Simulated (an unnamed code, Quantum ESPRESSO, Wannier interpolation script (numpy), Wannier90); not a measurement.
**free-standing square V monolayer, spacing 2.546 A: anisotropy of the anomalous Hall effect**

Aim: see how the Hall vector of free-standing square V monolayer, spacing 2.546 A follows the direction of the moments.

Program: the unnamed code. Level of theory: PBE, plane waves, spinors with spin–orbit coupling; Wannier interpolation. Results are calculated unless marked as measured.

## (1) The structure

The cell holds 1 atom: 1 V. Its edges and angles: a = 2.546 Å, b = 2.546 Å, c = 14.000 Å, α = 90.0°, β = 90.0°, γ = 90.0°. model lattice. Vacuum lies along c.

 

## (2) Self-consistent run, the unnamed code

Anomalous and spin Hall currents need spin–orbit coupling here, so the states are spinors from the start. The run fixes the density and the energy scale for the windows of the Wannier step. With the coupling on, the direction of the moments lowers the symmetry and decides which components may be finite. A path through the zone is solved too, as a test for the model.

Starting order: parallel moments, majority spin along (0.00, 0.00, 1.00).

Contents of input.yaml:

```yaml
crystal:
  lattice:
    - [2.546, 0.0, 0.0]
    - [0.0, 2.546, 0.0]
    - [0.0, 0.0, 14.0]
  atoms:
    - { symbol: V, position: [0.0, 0.0, 0.5], spin: 1.5, spin_axis: [0.0, 0.0, 1.0] }
kpoints:
  mp_grid: { grid: [8, 8, 1] }
  band_path:
    path: [[0.0, 0.0, 0.0], [0.0, 0.5, 0.0], [0.5, 0.5, 0.0], [0.0, 0.0, 0.0]]
    npoints: 15
scf:
  occupations: { method: fermi_dirac, width: 0.05 }
  n_extra_bands: 15
  max_iter: 120
hamiltonian:
  xc: pbe
  pseudopotentials: { kind: nc_fr }
magnetization:
  noncollinear: true
  spin_orbit: true
basis:
  ecutwfc: 910.0
output:
  write_bands: true
  eigenvalues: true
checkpoint:
  write: ck
```

Run with:

```console
> dft run input.yaml --threads 2 --pin off --max-ram 6144MiB --backend cpu --events-out ev --progress --plain --runs-dir out
```

Numbers of over 12 decimals in the logs are rounded to 6 here.

The log of the run:

```text
Warning: basis.ecutwfc = 910 eV is below the records' recommended 1142.878222 eV, and the density's cutoff is lower with it unless basis.ecutrho_ratio is high enough to keep the records' density cutoff: compare with a run at a higher cutoff
scf.n_extra_bands = 15 over 13 filled bands (N_el = 13.0): the run solves 28 bands
Engine: dft, aarch64-unknown-linux-gnu
Pseudopotentials: kind: nc_fr
[...]
k-point 0: bands = [... 9 lower, -5.1129, -3.0520, -2.4773, -2.3592, -1.1601, -1.1477, -0.3785, 0.3241, ... 11 higher]
  k-point 1: bands = [... 9 lower, -4.6762, -2.8075, -2.2259, -2.1730, -1.4193, -0.9610, -0.6074, 0.3744, ... 11 higher]
  k-point 2: bands = [... 9 lower, -3.5875, -2.1749, -2.0454, -1.5786, -1.5161, -1.2021, -0.3959, 0.4619, ... 11 higher]
  k-point 14: bands = [... 9 lower, -3.3164, -1.8194, -1.7961, -0.9449, -0.9122, -0.2082, 1.1743, 2.5283, ... 11 higher]
[key lines of the parts left out:]
SCF converged after 21 iterations
Magnetization: |M| = 1.2088 μB,  M = (-0.0000, -0.0000, +1.2088) μB
Free energy (F): -2005.628360 eV
Fermi energy:    -1.159298 eV
```

It took 42 s on 2 threads of Arm Neoverse V2, shared host; peak memory 0.68 GiB; 83 s of CPU time.

Numbers from this step:

- Fermi energy: -1.159 eV
- magnetization: 1.209 μB

The run ends ferromagnetic, in the typed pattern.

The cutoff lies under the one recommended for these potentials, to save time; total energies need not be converged at it.

## (3) Wannier functions

The dense sums are done on a tight-binding model made from this coarse mesh. The frozen window covers the Fermi energy, where the model has to be best; the outer window reaches high to give the trial orbitals states to project on.

Trial orbitals: V 4s, V 4p and V 3d (18 spinor functions). The windows are counted from the Fermi energy of the run before: outer to 38.0 eV above it, frozen to 3.0 eV.

input.yaml, the sections that differ from step 2:

```yaml
kpoints:
  mp_grid: { grid: [8, 8, 1] }
checkpoint:
  read: ck
  post_process_only: true
output:
  wannier:
    kmesh: [5, 5, 1]
    projections:
      - { species: V, l: s, shell: 4 }
      - { species: V, l: p, shell: 4 }
      - { species: V, l: d, shell: 3 }
    seedname: w
    disentanglement:
      window: [-5.79, 36.84]
      frozen_window: [-5.79, 1.84]
      conv_tol: 1.0e-07
      mix: 0.5
    minimise: true
    conv_tol: 1.0e-05
    max_iter: 1500
    write_tb: true
    ahc: { kmesh: [20, 20, 1], sigma_tolerance_s_per_cm: 10.0 }
# crystal, scf, hamiltonian, magnetization, basis: as in step 2
```

The log of the run:

```text
[...]
V: the file doesn't list 4p, so it is added from the neutral free atom
[...]
Crystal: 1 atoms, lattice volume = 90.750 Å³
Basis set: ecut = 910 eV, 5629 PW (Γ)
Bands: 28, of which v1, the nominal top of the filled ones, is band 13 counted from 1 (12 counted from 0)
Symmetry: 8 space group operations + 8 with time reversal
[...]
k-points: 15 of 64 (time reversal used)
[...]
Wannier search: line search 1 of at most 1500: gauge-dependent spread (as the search counts it) 9.8949637 Å², largest recent change 2.0e0 Å² and fall left 4.9e-2 Å² against conv_tol 1.0e-5 Å², 0 stops escaped
WARN: <dir> by an estimate from the overlaps, the levels of the selected subspace lie 0.025 eV from the frozen bands on average, midway between mesh points. Up to 0.02 eV counts as a good interpolation. More projections, another frozen window or a finer output.wannier.kmesh can bring them closer
[key lines of the parts left out:]
Magnetization: |M| = 1.2088 μB,  M = (+0.0000, +0.0000, +1.2088) μB
Free energy (F): -2005.628360 eV
Fermi energy:    -1.159298 eV
```

Elapsed: 1.8 min, on 2 threads; peak memory 0.97 GiB; 3.6 min of CPU time.

Numbers from this step:

```
gauge-invariant spread                         : 16.17 Å²
total spread                                   : 20.20 Å²
line searches of the spread                    : 50
subspace iterations                            : 73
mean miss of frozen states between mesh points : 0.02461 eV
```

The run warns that some states missed the solver's threshold; the test on the path below shows whether that reached the model.

## (4) Sums over the zone

The Berry curvature peaks sharply where spin–orbit coupling splits states near the Fermi energy, so the sum is repeated on finer meshes, and a temperature smooths the occupation step.

A script picks the subspace from the projections, lowers the spread by a short descent, and takes spin and orbital operators from the orthonormalised projections. Pairs of states closer than 0.02 eV are damped in the spin and orbital sums (the key broadening serves the optics alone). Meshes are rounded to multiples of the Wannier mesh, and the results are averaged over the point group, which imposes its zeros and equalities. The tops of the windows are set anew from the energies on the Wannier mesh. The cell holds 14.0 Å along the normal, vacuum included. Logs give S/cm of that cell; tables and results give the sheet's conductance, and components with a current or field along the normal have no meaning. The axis is that of the majority spin, which the programs print as a positive magnetization.

Contents of berry.in:

```
seed = w
model = projections
fermi_energy = -1.15930
temperature = 300
threads = 2
electrons = 5
moments = -0.000 -0.000 0.823
meshes = 65 65 1  135 135 1  205 205 1
reduce_mesh = true
outer_window = -5.79 36.21
frozen_window = -5.79 1.84
subspace_iterations = 15
spread_steps = 150
start = atomic
broadening = 0.1
plane = -0.5 -0.5 -0.0  1 0 0  0 1 0
plane_points = 61
node_window = 0.2
node_mesh = 14
tight_binding_limit = true
bands_file = bands.tsv
path = 0 0 0  0 0.5 0  0.5 0.5 0  0 0 0
check_window = 1.5
```

Run with:

```console
> python berry.py berry.in
```

The log of the run:

```text
Wannier interpolation of Berry-phase quantities

 bands 116, functions 18, k-points 25 (5 5 1), neighbours 6
 states in the outer window: 97 to 106; frozen: 9 to 13
 subspace: Omega_I = 15.7931 A^2 after 15 iterations; least singular value of the projections 5.82e-02; spread descent 111 steps; share on the trial orbitals 0.9502
 total spread 21.5757 A^2
   n      centre (A)                     spread (A^2)
   1   -0.0001    0.0000    8.0971     1.4088
   2    0.0002   -0.0002    8.0708     1.2274
   3   -0.0001    0.0000    5.9028     1.4090
   4    0.0002   -0.0002    5.9292     1.2274
   5    0.0002    0.0000    7.0006     2.1598
   6   -0.0006    0.0000    7.0002     2.1636
[...]
sums are averaged over 16 operations of the point group (8 with time reversal)
 Fermi level of the model for 5 electrons at 300 K: -1.1347 eV (+25 meV from the typed one)

 bands on the path within 1.5 eV of the Fermi level: miss against the run's own, r.m.s. 32.3 meV, largest 127 meV (590 levels)
 model ready after 2 s

 anomalous Hall conductivity at the Fermi level (S/cm)
   mesh            T = 0: yz          zx          xy    |  T: yz          zx          xy       seconds   points summed
   65   65    1          0.0         0.0        25.4  |         0.0         0.0       -17.7       1.0      4225
  135  135    1          0.0         0.0        19.3  |         0.0         0.0       -20.0       0.7      2625
  205  205    1          0.0         0.0        17.1  |         0.0         0.0       -22.6       1.4      5775
 mesh 65 65 1: spin Hall z:xy x:yz y:zx     -41.0      -9.7    -125.8; orbital     956.1    -139.3     419.2; Nernst   0.000   0.000  -0.580
 mesh 135 135 1: spin Hall z:xy x:yz y:zx     -42.7      -9.6    -125.0; orbital     955.5    -139.1     422.3; Nernst   0.000   0.000  -0.633
 mesh 205 205 1: spin Hall z:xy x:yz y:zx     -43.8      -9.7    -125.4; orbital     956.0    -139.3     420.6; Nernst   0.000   0.000  -0.746
 without the off-diagonal position elements, mesh 135 135 1, at T:         0.0         0.0       -19.5
 largest part removed by the averaging on the shifted mesh 65 65 1 (noise of model and mesh): ahc 0, shc 1, ohc 5

 at the Fermi level, T = 300 K: states below 5.000, density of states 2.756 /eV a cell
 anomalous Nernst conductivity yz zx xy (A/(m K)):     0.000     0.000    -0.746
 plasma energies xx yy zz (eV):    3.460    3.460    0.000
 spin moment of the model (muB):    0.000    0.000    1.285
 orbital moment about the atoms (muB):   0.0000   0.0000  -0.0039
 spin Hall conductivity ((hbar/e) S/cm); rows current, columns field
   x         0.0        0.0        0.0
             0.0        0.0       -9.7
             0.0      125.4        0.0
   y         0.0        0.0        9.7
             0.0        0.0        0.0
          -125.4        0.0        0.0
   z         0.0      -43.8        0.0
            43.8        0.0        0.0
             0.0        0.0        0.0
 orbital (atom-centred) Hall conductivity ((hbar/e) S/cm); rows current, columns field
   x         0.0        0.0        0.0
             0.0        0.0     -139.3
             0.0     -420.6        0.0
   y         0.0        0.0      139.3
             0.0        0.0        0.0
           420.6        0.0        0.0
   z         0.0      956.0        0.0
          -956.0        0.0        0.0
             0.0        0.0        0.0
[...]
curvature map on 61 x 61 points: largest |Omega| x y z (A^2)        0.0        0.0       49.6

 touching points of neighbouring bands within 0.2 eV: 15 found (0 s; the search isn't exhaustive)
    k (fractional)              lower band  E-EF (eV)  Chern number
   0.3712   0.2956   0.0000        4      -0.019 line or unresolved
   0.2956   0.3713   0.0000        4      -0.019 line or unresolved
   0.2913  -0.2770   0.0000        5       0.186 line or unresolved
  -0.2769   0.2914   0.0000        5       0.186 line or unresolved
  -0.1272  -0.2741   0.0000        6      -0.005 line or unresolved
  -0.2741  -0.1272   0.0000        6      -0.005 line or unresolved
   0.2895  -0.3382   0.0000        4       0.040 line or unresolved
  -0.3382   0.2895   0.0000        4       0.040 line or unresolved
   0.2873   0.0213   0.0000        6      -0.109 line or unresolved
   0.0218   0.2873   0.0000        6      -0.109 line or unresolved
   0.2286  -0.2097   0.0000        6       0.171 line or unresolved
  -0.2096   0.2286   0.0000        6       0.171 line or unresolved
   0.0901  -0.2815   0.0000        6      -0.064 line or unresolved
  -0.2815   0.0901   0.0000        6      -0.064 line or unresolved
  -0.2808  -0.2863   0.0000        5       0.185 line or unresolved

 done after 7 s
```

Elapsed: 7.3 s, on 2 threads; peak memory 0.2 GiB.

Counting electrons on the dense mesh moves the Fermi energy by +25 meV from the typed one; the mesh and smearing of the self-consistent run and the miss of the model all enter. All sums of the script use the moved value.

The model follows the run's bands within 1.5 eV of the Fermi energy to 32 meV r.m.s. and 127 meV at worst, inside the 50 and 400 meV that were set as limits.

On the meshes from coarse to fine the Hall conductance at 300 K reads -0.064, -0.072 and -0.082 e²/h. The value is small, and the last step changes it by about 0.009.

On the meshes from coarse to fine the spin Hall component z:xy at 300 K reads -0.148, -0.154 and -0.158 (hbar/e) e²/h. The last step changes it by about 3 %, in the same direction as the step before and not much less, so it is still drifting.

T = 300 K, mesh [205, 205, 1]. The anomalous Hall conductivity, xy by shift of the Fermi energy, zero at the neutral filling:

```
shift of the Fermi energy (eV)  anomalous Hall conductivity, xy (e²/h)
                         -1.50                                  -0.034
                         -1.40                                  -0.052
                         -1.30                                  -0.027
                         -1.20                                  -0.054
                         -1.10                                  -0.109
                         -1.00                                  -0.037
                         -0.90                                   0.079
                         -0.80                                   0.156
                         -0.65                                    1.04
                         -0.55                                   0.393
                         -0.45                                   0.323
                         -0.35                                   0.332
                         -0.25                                   0.076
                         -0.15                                  -0.004
                         -0.05                                  -0.316
                          0.00                                  -0.082
                          0.05                                   0.034
                          0.15                                  -0.611
                          0.25                                  -0.166
                          0.35                                   0.258
                          0.45                                    -0.1
                          0.55                                   0.229
                          0.65                                   0.713
                          0.80                                  -0.074
                          0.90                                   0.176
                          1.00                                   0.236
                          1.10                                  -0.966
                          1.20                                  -0.403
                          1.30                                  -0.173
                          1.40                                  -0.168
                          1.50                                  -0.676
```

T = 300 K, mesh [205, 205, 1]. Table of spin Hall conductivity, z:xy by shift of the Fermi energy, zero at the neutral filling:

```
shift of the Fermi energy (eV)  spin Hall conductivity, z:xy ((hbar/e) e²/h)
                         -1.50                                        -0.014
                         -1.40                                        -0.021
                         -1.30                                        -0.023
                         -1.20                                        -0.026
                         -1.10                                        -0.028
                         -1.00                                         -0.04
                         -0.90                                        -0.057
                         -0.80                                        -0.105
                         -0.65                                        -0.584
                         -0.55                                        -0.211
                         -0.45                                        -0.117
                         -0.35                                        -0.095
                         -0.25                                        -0.084
                         -0.15                                        -0.156
                         -0.05                                        -0.292
                          0.00                                        -0.158
                          0.05                                         -0.05
                          0.15                                        -0.077
                          0.25                                        -0.289
                          0.35                                        -0.227
                          0.45                                         -0.08
                          0.55                                         0.052
                          0.65                                         0.181
                          0.80                                         0.028
                          0.90                                        -0.134
                          1.00                                        -0.045
                          1.10                                         0.386
                          1.20                                         0.129
                          1.30                                         0.003
                          1.40                                        -0.032
                          1.50                                         0.057
```

## (5) SCF on spinors, the unnamed code

The moments are set along another axis, and the chain is run anew.

Starting order: parallel moments, majority spin along (1.00, 0.00, 0.00).

input.yaml, the sections that differ from step 3:

```yaml
crystal:
  lattice:
    - [2.546, 0.0, 0.0]
    - [0.0, 2.546, 0.0]
    - [0.0, 0.0, 14.0]
  atoms:
    - { symbol: V, position: [0.0, 0.0, 0.5], spin: 1.5, spin_axis: [1.0, 0.0, 0.0] }
kpoints:
  mp_grid: { grid: [8, 8, 1] }
  band_path:
    path: [[0.0, 0.0, 0.0], [0.0, 0.5, 0.0], [0.5, 0.5, 0.0], [0.0, 0.0, 0.0]]
    npoints: 15
output:
  write_bands: true
  eigenvalues: true
checkpoint:
  write: ck
# scf, hamiltonian, magnetization, basis: as in step 3
```

Run with:

```console
> dft run input.yaml --threads 2 --pin off --max-ram 6144MiB --backend cpu --events-out ev --progress --plain --runs-dir out
```

The log of the run:

```text
[...]
Crystal: 1 atoms, lattice volume = 90.750 Å³
Basis set: ecut = 910 eV, 5629 PW (Γ)
Bands: 28, of which v1, the nominal top of the filled ones, is band 13 counted from 1 (12 counted from 0)
Symmetry: 4 space group operations + 4 with time reversal
[...]
k-points: 25 of 64
Projection manifold: j_resolved (fully-relativistic pseudo-atomic orbitals)
[...]
k-point 0: bands = [... 9 lower, -5.1149, -3.0524, -2.4805, -2.3582, -1.1638, -1.1469, -0.3808, 0.3373, ... 11 higher]
  k-point 1: bands = [... 9 lower, -4.6782, -2.8079, -2.2292, -2.1717, -1.4186, -0.9654, -0.6104, 0.3732, ... 11 higher]
  k-point 2: bands = [... 9 lower, -3.5897, -2.1750, -2.0458, -1.5724, -1.5192, -1.2108, -0.3999, 0.4594, ... 11 higher]
  k-point 24: bands = [... 9 lower, -3.3184, -1.8092, -1.8090, -0.9308, -0.9269, -0.2130, 1.1697, 2.5274, ... 11 higher]
[key lines of the parts left out:]
SCF converged after 25 iterations
Magnetization: |M| = 1.2049 μB,  M = (+1.2049, -0.0000, -0.0000) μB
Free energy (F): -2005.628115 eV
Fermi energy:    -1.161277 eV
```

Wall time 68 s (2 threads); peak memory 0.74 GiB; 2.3 min of CPU time.

This step gave:

```yaml
fermi_energy: -1.161 eV
magnetization: 1.205 μB
```

The run ends ferromagnetic, in the typed pattern.

[end of part 1 of 2]

[Logs and program files are shortened in this print: banners, set-up blocks, solver, clock and traceback lines can be left out without a mark of their own.]

[Logs are printed without paths, hosts, clocks, repeated set-up lines and the standing remarks that a program may print on its own settings, such as how far it seeks lower states.]

[Hosts, paths, dates, database ids (printed as entryN), source tags and the programs' standing remarks are cut or masked in the printed files.]

[Where a cell is said to come from a database of computed structures, the database is the Materials Project.]

[Lattice constants of own cells that a recipe calls measured were typed without a cited source.]

[This study's Quantum ESPRESSO runs used version 7.5.]
